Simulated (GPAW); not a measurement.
# Mo2NOS MXene monolayer in an electric field, part 2 of 2

Wanted: the out-of-plane polarisability of Mo2NOS MXene monolayer.

GPAW 26.7.0; GPAW, PAW setups; layer in a repeated cell with vacuum, relaxation of atoms and in-plane cell (the session's first sound run).

So far. Step 8 (In a field): The dipole is now -0.0253 e Å, against -0.055 in the run without a field.

## Step 9: Field on

Input file run.py:

```python
import json
import numpy as np
from ase import Atoms
from gpaw import GPAW, PW
from gpaw.external import ConstantElectricField

slab = Atoms(
    ['S', 'Mo', 'N', 'Mo', 'O'],
    positions=[
        [-0.00000, 1.69701, 7.00000],
        [1.46966, 0.84851, 8.66128],
        [-0.00000, -0.00000, 10.13573],
        [-0.00000, 1.69701, 11.46004],
        [1.46966, 0.84851, 12.61845]],
    cell=[[2.93931, -0.0, 0.0], [-1.46966, 2.54552, 0.0], [0.0, 0.0, 19.6184]],
    pbc=[True, True, False])

slab.calc = GPAW(mode=PW(500), xc='PBE', kpts={'size': (12, 12, 1), 'gamma': True},
                 occupations={'name': 'fermi-dirac', 'width': 0.05}, nbands='160%',
                 convergence={'density': 1e-05}, maxiter=200,
                 poissonsolver={'dipolelayer': 'xy'},
                 external=ConstantElectricField(0.2, [0, 0, 1]),
                 symmetry={'tolerance': 1e-3}, txt='slab.txt')
result = {}
energy = slab.get_potential_energy()
fermi = slab.calc.get_fermi_level()
v = slab.calc.get_electrostatic_potential().mean((0, 1)) - fermi
n = slab.calc.get_pseudo_density().mean((0, 1))
L = slab.cell[2, 2]
z = np.arange(len(v)) * L / len(v)
low, high = slab.positions[:, 2].min(), slab.positions[:, 2].max()
below, above = np.interp([low - 4.8, high + 4.8], z, v)
slopes = [np.interp(x, z, np.gradient(v, z)) for x in (low - 4.8, high + 4.8)]
eps = np.array([[slab.calc.get_eigenvalues(k, s) for k in range(len(slab.calc.get_ibz_k_points()))]
                for s in range(slab.calc.get_number_of_spins())]) - fermi
top, bottom = eps[eps < 0].max(), eps[eps > 0].min()
dipole = slab.get_dipole_moment()[2]
print(f'energy {energy:.4f} eV, Fermi level {fermi:.4f} eV, dipole {dipole:.5f} e A')
print(f'potential 4.8 A off the faces, from the Fermi level: lower {below:.4f} eV, upper {above:.4f} eV')
print(f'slope of the potential there: lower {slopes[0]:.5f}, upper {slopes[1]:.5f} eV/A')
print(f'nearest levels on the mesh: {top:.4f} and {bottom:.4f} eV')
print('magnetic moment', round(slab.get_magnetic_moment(), 3))
result.update(energy=energy, fermi=fermi, dipole=dipole, below=below, above=above, slopes=slopes, edges=[top, bottom],
              z=z.tolist(), v=v.tolist(), n=n.tolist(), positions=slab.positions.tolist(),
              forces=slab.get_forces(apply_constraint=False).tolist(), moments=slab.get_magnetic_moments().tolist())
json.dump(result, open('result.json', 'w'))
```

The run is started by

```sh
> OMP_NUM_THREADS=1 OPENBLAS_NUM_THREADS=1 python run.py
```

Run time: 1.9 min. Hardware: 1 thread of AMD EPYC 9R14 (Zen 4), shared host; peak memory 0.47 GiB.

The electrostatic potential energy of an electron (without an applied field's), less the Fermi level, planar mean oscillates, so the rows of the table below give means over windows of 1 Å about each position, cut where the curve ends. Its maxima inside the range that stand out by 2 % of the span (Å: eV): 7.8: -5.74, 9.6: -5.27, 10.6: -7.84, 12.2: -10.1. Its minima: 7.0: -22.7, 8.7: -27.1, 10.2: -14.0, 11.5: -28.4, 12.5: -12.5.

The electrostatic potential energy of an electron (without an applied field's), less the Fermi level, planar mean by z; means over each step:

z (Å), electrostatic potential energy of an electron (without an applied field's), less the Fermi level, planar mean (eV) and a bar from the least value:
```
        0        5.8 ##############################
        1        5.9 ##############################
        2        5.9 ##############################
        3        5.8 ##############################
        4        5.8 ##############################
        5        5.7 ##############################
        6        2.0 #########################
        7      -15.7 ###
        8      -11.8 ########
        9      -18.3 
       10       -9.5 ###########
       11      -17.2 #
       12      -16.6 ##
       13       -2.8 ###################
       14        5.5 ##############################
       15        5.7 ##############################
       16        5.7 ##############################
       17        5.7 ##############################
       18        5.7 ##############################
       19        5.7 ##############################
```

The dipole is now 0.00448 e Å, against -0.055 in the run without a field.

## Step 10: In a field

run.py, as its differences from that of step 9:

```diff
@@ -21,3 +21,3 @@
                  poissonsolver={'dipolelayer': 'xy'},
-                 external=ConstantElectricField(0.2, [0, 0, 1]),
+                 external=ConstantElectricField(0.3, [0, 0, 1]),
                  symmetry={'tolerance': 1e-3}, txt='slab.txt')
```

It took 1.8 min on 1 thread; peak memory 0.47 GiB.

The dipole is now 0.0342 e Å, against -0.055 in the run without a field.

## Step 11: The series

The members are put on one axis.

This step: induced dipole against applied field (GPAW 26.7.0).

Table of dipole along the normal by field:

| field (V/Å) | dipole along the normal (e·Å) |
| --- | --- |
| -0.200 | -0.114 |
| -0.100 | -0.0848 |
| -0.050 | -0.0699 |
| 0.000 | -0.0552 |
| 0.050 | -0.0402 |
| 0.100 | -0.0253 |
| 0.200 | 0.00448 |
| 0.300 | 0.0342 |

## Step 12: A changed run

One more run, with changed settings.

This step: GPAW, PAW setups; slab in vacuum (GPAW 26.7.0).

run.py, as its differences from that of step 10:

```diff
@@ -4,3 +4,2 @@
 from gpaw import GPAW, PW
-from gpaw.external import ConstantElectricField
 
@@ -19,5 +18,4 @@
                  occupations={'name': 'fermi-dirac', 'width': 0.05}, nbands='160%',
-                 convergence={'density': 1e-05}, maxiter=200,
+                 convergence={'density': 1e-05}, maxiter=3,
                  poissonsolver={'dipolelayer': 'xy'},
-                 external=ConstantElectricField(0.3, [0, 0, 1]),
                  symmetry={'tolerance': 1e-3}, txt='slab.txt')
```

The job ended after 8.9 s (1 thread; peak memory 0.23 GiB).

The run stopped without converging, so none of its numbers is a property of the system.

The fault put into the input: too few SCF iterations (maxiter = 3).

## Step 13: Summary of results

```
work function, upper and lower face            : 6.408 and 5.076 eV
dipole along the normal                        : -0.0552 e Å
induced dipole per field                       : 0.298 e Å per V/Å
out-of-plane polarisability per area, α/(ε0 A) : 7.20 Å
```

What this shows: The field induces 0.298 e Å per V/Å, a polarisable thickness α/(ε0 A) of 7.20 Å beside 5.62 Å between the outermost nuclei. A perfect conductor would give the distance between its two image planes; a dielectric of thickness t gives t(1 - 1/ε). The two faces differ by 1.3 eV, the step that the slab's dipole makes (e p/(ε0 A) gives 1.3 eV), so the dipole layer is needed. The induced dipole is linear in the field over this range. The relaxation of atoms and cell ran in a fully periodic cell without the dipole layer, so the atoms of this polar layer felt a small spurious field. The cell holds an odd number of electrons, so without spin polarisation it must come out metallic and without a moment, whatever its true state. The layer's cell and atoms come from the relaxation; spin-orbit coupling and temperature are left out.

[Logs are printed without paths, hosts, clocks, repeated set-up lines and the standing remarks that a program may print on its own settings, such as how far it seeks lower states.]

[Hosts, paths, dates, database ids (printed as entryN), source tags and the programs' standing remarks are cut or masked in the printed files.]
